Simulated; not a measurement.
# 1T-HfS2 bilayer (AB) in a perpendicular field, part 4 of 4

Aim: how the 1T-HfS2 bilayer (AB) screens a field along its normal, and what the field does to its bands. A positive field points along +c.

Plane-wave DFT, LDA, built-in PAW (the session's first sound run).

So far. Step 20 (Same geometry, cutoff 420 eV, functional HSE06 (run 2)): The dipole is -0.0564 e·Å. Step 22 (Response at this level): The induced dipole is that of a conductor 9.27 Å thick.

## (23) Varying the input: basis.xc_grid = 4 and kpoints.mp_grid.grid = [22, 22, 1]

This step: plane-wave DFT, LDA, built-in PAW.

A run with a changed input: it repeats the earlier run at 0.05 V/Å with basis.xc_grid to 4 and kpoints.mp_grid.grid from [18, 18, 1] to [22, 22, 1].

File input.yaml:

```yaml
crystal:
  lattice:
    - [3.5641200581, 0.0, 0.0]
    - [-1.7820600291, 3.0866185125, 0.0]
    - [0.0, 0.0, 26.747734001]
  atoms:
    - { symbol: S, position: [0.6666666667, 0.3333333333, 0.3364771012] }
    - { symbol: Hf, position: [0.0, 0.0, 0.3902261711] }
    - { symbol: S, position: [0.3333333333, 0.6666666667, 0.4440979459] }
    - { symbol: S, position: [0.0, 0.0, 0.5559020541] }
    - { symbol: Hf, position: [0.3333333333, 0.6666666667, 0.6097738289] }
    - { symbol: S, position: [0.6666666667, 0.3333333333, 0.6635228988] }
kpoints:
  mp_grid: { grid: [22, 22, 1] }
  band_path:
    path: [[0, 0, 0], [0.5, 0, 0], [0.33333333, 0.33333333, 0], [0, 0, 0]]
    npoints: 16
hamiltonian:
  xc: lda
scf:
  occupations: { method: fermi_dirac, width: 0.02585 }
  convergence: { dr2_threshold: 1.0e-10 }
efield:
  axis: 3
  dipole_correction: true
  ramp_position: 0.97
  ramp_width: 0.06
  amplitude: 0.05
output:
  write_potential: true
  write_density: true
  volumetric_format: npy
basis:
  xc_grid: 4
```

Started as:

```bash
$ dft run input.yaml --threads 4 --pin off --max-ram 6144MiB --backend cpu --events-out ev --progress --plain --runs-dir out
```

Numbers of over 12 decimals in the logs are rounded to 6 here.

What it wrote:

```text
[...]
Crystal: 6 atoms, lattice volume = 294.254 Å³
Basis set: ecut = 420 eV, 5663 PW (Γ), exchange–correlation on 96×96×720 points (64 copies of the dense FFT grid, shifted against one another)
Bands: 46, of which v1, the nominal top of the filled ones, is band 38 counted from 1 (37 counted from 0)
Symmetry: 6 space group operations
k-points: 52 of 484 (time reversal used)
[...]
SCF iter   1: F=—  HF=-34442.850494 eV  |F-HF|=—  |Δ(HF+E_count)|=         —  Δρ=3.36e-2  dr2=4.92e0  ethr=3.10e-3  p=0.033 e·Å  D=2.03e-2 V/Å  ΔV_dip=-0.54 eV  dr2_dipole=1.59e-4  V_vac-E_F(+/−)=7.51/6.83 eV  ⟨swp⟩=7.6  Hψ=10402  notcnv=0
[...]
SCF iter  14: F=-34441.194321 eV  HF=-34441.194321 eV  |F-HF|=1.46e-11  |Δ(HF+E_count)|=  1.53e-10  Δρ=1.15e-7  dr2=3.58e-11  ethr=1.00e-12  p=0.029 e·Å  D=1.79e-2 V/Å  ΔV_dip=-0.48 eV  dr2_dipole=1.65e-12  V_vac-E_F(+/−)=6.32/5.58 eV  ⟨swp⟩=13.4  Hψ=8387  notcnv=0
SCF 1 converged in 14 iterations: F = -34441.194321 eV  dr2 = 3.58e-11
[...]
SCF converged after 14 iterations
Free energy (F): -34441.194321 eV
[...]
Internal energy: -34441.194321 eV  (E = F + TS)
E sigma→0 (E₀):  -34441.194321 eV
Fermi energy:    0.920201 eV
Dipole field:    D = 0.017868 V/Å  (p = 0.029056 e·Å, saw-weighted, corrected)
Work function:   not extracted (applied field tilts the vacuum); planar V_es + V_field profile in the machine report
[...]
--- Band table (eV; the first three rows and the last of 52) ---
  k-point 0: bands = [... 34 lower, 0.4444, 0.4444, 0.5390, 0.5390, 2.3335, 2.3335, 2.3891, 2.3891, ... 4 higher]
  k-point 1: bands = [... 34 lower, 0.2596, 0.3484, 0.3639, 0.4612, 2.3615, 2.4211, 2.4267, 2.4867, ... 4 higher]
  k-point 2: bands = [... 34 lower, -0.1182, 0.1406, 0.1685, 0.2704, 2.3545, 2.4324, 2.6632, 2.7302, ... 4 higher]
  k-point 51: bands = [... 34 lower, -1.5857, -1.5198, -1.2301, -1.1184, 3.0890, 3.1890, 3.8295, 3.9950, ... 4 higher]
```

The job ended after 28 s (4 threads of Arm Neoverse V2, shared host; peak memory 1.1 GiB; 1.8 min of CPU time).

Numbers from this step:

```
dipole along the normal            : 0.02906 e·Å
gap along the path                 : 0.7909 eV
smallest direct gap along the path : 1.794 eV
gap, the smaller of path and mesh  : 0.7909 eV
```

Electronic bands along the path, in eV, zero at the Fermi level of the run, which the smearing sets inside the gap:

```
  point  band 35  band 36  band 37  band 38  band 39  band 40  band 41  band 42
      Γ    -0.48    -0.48    -0.38    -0.38     1.41     1.41     1.47     1.47
halfway    -1.47    -1.35    -1.15    -0.97     0.89     1.12     2.79     2.87
      M    -1.94    -1.74    -1.59    -1.45     0.41     0.70     3.67     3.72
halfway    -2.45    -2.37    -2.12    -1.74     1.32     1.61     3.37     3.41
      K    -2.50    -2.43    -2.11    -2.10     2.21     2.26     2.98     3.08
halfway    -2.25    -2.08    -1.11    -1.06     1.72     1.79     1.98     2.25
      Γ    -0.48    -0.48    -0.38    -0.38     1.41     1.41     1.47     1.47
```

```
                               quantity  this run  earlier run  difference
          dipole along the normal (e·Å)   0.02906      0.02906     -5.0e-7
                gap along the path (eV)    0.7909       0.7909      5.0e-6
smallest direct gap along the path (eV)     1.794        1.794      7.0e-6
```

Nothing in the table moves by 0.01 in its unit (for the dipole 0.5 % and 5e-5 e·Å). The run took 14 SCF cycles against 15.

On this path the gap is indirect, 0.79 eV, with the valence top at Γ and the conduction bottom at M. The least direct gap is 1.79 eV.

## (24) Varying the input

Another changed input: it repeats the earlier run at 0.05 V/Å with efield.dipole_correction from true to false and efield.amplitude from 0.05 to 0.02.

input.yaml: that of step 23 with these lines changed.

```diff
@@ -13,3 +13,3 @@
 kpoints:
-  mp_grid: { grid: [22, 22, 1] }
+  mp_grid: { grid: [18, 18, 1] }
   band_path:
@@ -24,6 +24,6 @@
   axis: 3
-  dipole_correction: true
+  dipole_correction: false
   ramp_position: 0.97
   ramp_width: 0.06
-  amplitude: 0.05
+  amplitude: 0.02
 output:
@@ -32,3 +32 @@
   volumetric_format: npy
-basis:
-  xc_grid: 4
```

What it wrote:

```text
[...]
Crystal: 6 atoms, lattice volume = 294.254 Å³
Basis set: ecut = 420 eV, 5663 PW (Γ)
Bands: 46, of which v1, the nominal top of the filled ones, is band 38 counted from 1 (37 counted from 0)
Symmetry: 6 space group operations
k-points: 37 of 324 (time reversal used)
[...]
SCF iter   1: F=—  HF=-34441.215080 eV  |F-HF|=—  |Δ(HF+E_count)|=         —  Δρ=4.73e-3  dr2=1.10e-1  ethr=1.77e-3  p=0.000 e·Å  V_vac-E_F(+/−)=6.24/5.75 eV  ⟨swp⟩=8.5  Hψ=7509  notcnv=0  defer=5
[...]
SCF iter  12: F=-34441.193842 eV  HF=-34441.193842 eV  |F-HF|=7.28e-11  |Δ(HF+E_count)|=  5.82e-11  Δρ=9.28e-8  dr2=5.82e-11  ethr=1.00e-12  p=0.018 e·Å  V_vac-E_F(+/−)=6.19/5.72 eV  ⟨swp⟩=12.3  Hψ=5720  notcnv=0
SCF 1 converged in 12 iterations: F = -34441.193842 eV  dr2 = 5.82e-11
[...]
SCF converged after 12 iterations
Free energy (F): -34441.193842 eV
[...]
Internal energy: -34441.193842 eV  (E = F + TS)
E sigma→0 (E₀):  -34441.193842 eV
Fermi energy:    0.920334 eV
Dipole field:    D = 0.011125 V/Å  (p = 0.018091 e·Å, saw-weighted)
Work function:   not extracted (applied field tilts the vacuum); planar V_es + V_field profile in the machine report
[...]
--- Band table (eV; the first three rows and the last of 37) ---
  k-point 0: bands = [... 34 lower, 0.4492, 0.4492, 0.5343, 0.5343, 2.3428, 2.3428, 2.3800, 2.3800, ... 4 higher]
  k-point 1: bands = [... 34 lower, 0.1916, 0.2580, 0.3322, 0.4214, 2.3753, 2.4216, 2.4776, 2.5234, ... 4 higher]
  k-point 2: bands = [... 34 lower, -0.3553, 0.0696, 0.1648, 0.1713, 2.3254, 2.4079, 2.8006, 2.8568, ... 4 higher]
  k-point 36: bands = [... 34 lower, -1.5689, -1.5205, -1.1884, -1.1801, 3.1401, 3.1718, 3.9015, 4.0103, ... 4 higher]
```

Elapsed: 20 s, on 4 threads; peak memory 0.89 GiB.

```
                               quantity  this run  earlier run  difference
          dipole along the normal (e·Å)   0.01809      0.02906      -0.011
                gap along the path (eV)    0.7971       0.7909      0.0063
smallest direct gap along the path (eV)     1.808        1.794       0.014
```

The applied field differs, and the slope found earlier predicts a dipole of 0.0116 e·Å; this run gives 0.0181 e·Å, 0.0065 e·Å more.

With the dipole correction off, the periodic images add a field of their own to the typed one.

Besides the dipole, what moves beyond 0.01 in its unit (for the dipole 0.5 % and 5e-5 e·Å): smallest direct gap along the path (+0.0139 eV).

These numbers are not those of the isolated slab.

## (25) What came out

```json
{
  "gap without field": "0.801 eV",
  "ionisation energy, upper face": "6.35 eV",
  "electron affinity, upper face": "5.55 eV",
  "equivalent conductor thickness, atoms held": "9.56 Å",
  "equivalent conductor thickness, LDA": "9.57 Å",
  "equivalent conductor thickness, PBE": "9.48 Å",
  "equivalent conductor thickness, r2SCAN": "9.34 Å",
  "equivalent conductor thickness, HSE06": "9.27 Å"
}
```

The induced dipole equals that of a perfect conductor 9.56 Å thick, while the outer atoms lie 8.75 Å apart; an out-of-plane ε follows only once a thickness t is chosen, by 1 − 1/ε = 9.56 Å / t. The gap goes from 0.80 eV to 0.61 eV at 0.3 V/Å. Across the functionals the thickness runs from 9.27 to 9.57 Å; those runs use a coarser k-mesh, so they are to be compared with each other. Semilocal functionals give gaps that are too small, and excitons are not included. Spin-orbit coupling is left out, which matters for the bands of elements this heavy.

[Logs are printed without paths, hosts, clocks, repeated set-up lines and the standing remarks that a program may print on its own settings, such as how far it seeks lower states.]

[Hosts, paths, dates, database ids (printed as entryN), source tags and the programs' standing remarks are cut or masked in the printed files.]

[Maps of the electrostatic potential energy from the program leave out the sawtooth potential of an applied field or a dipole correction, so their vacuum need not be flat; planar profiles and work functions include it.]
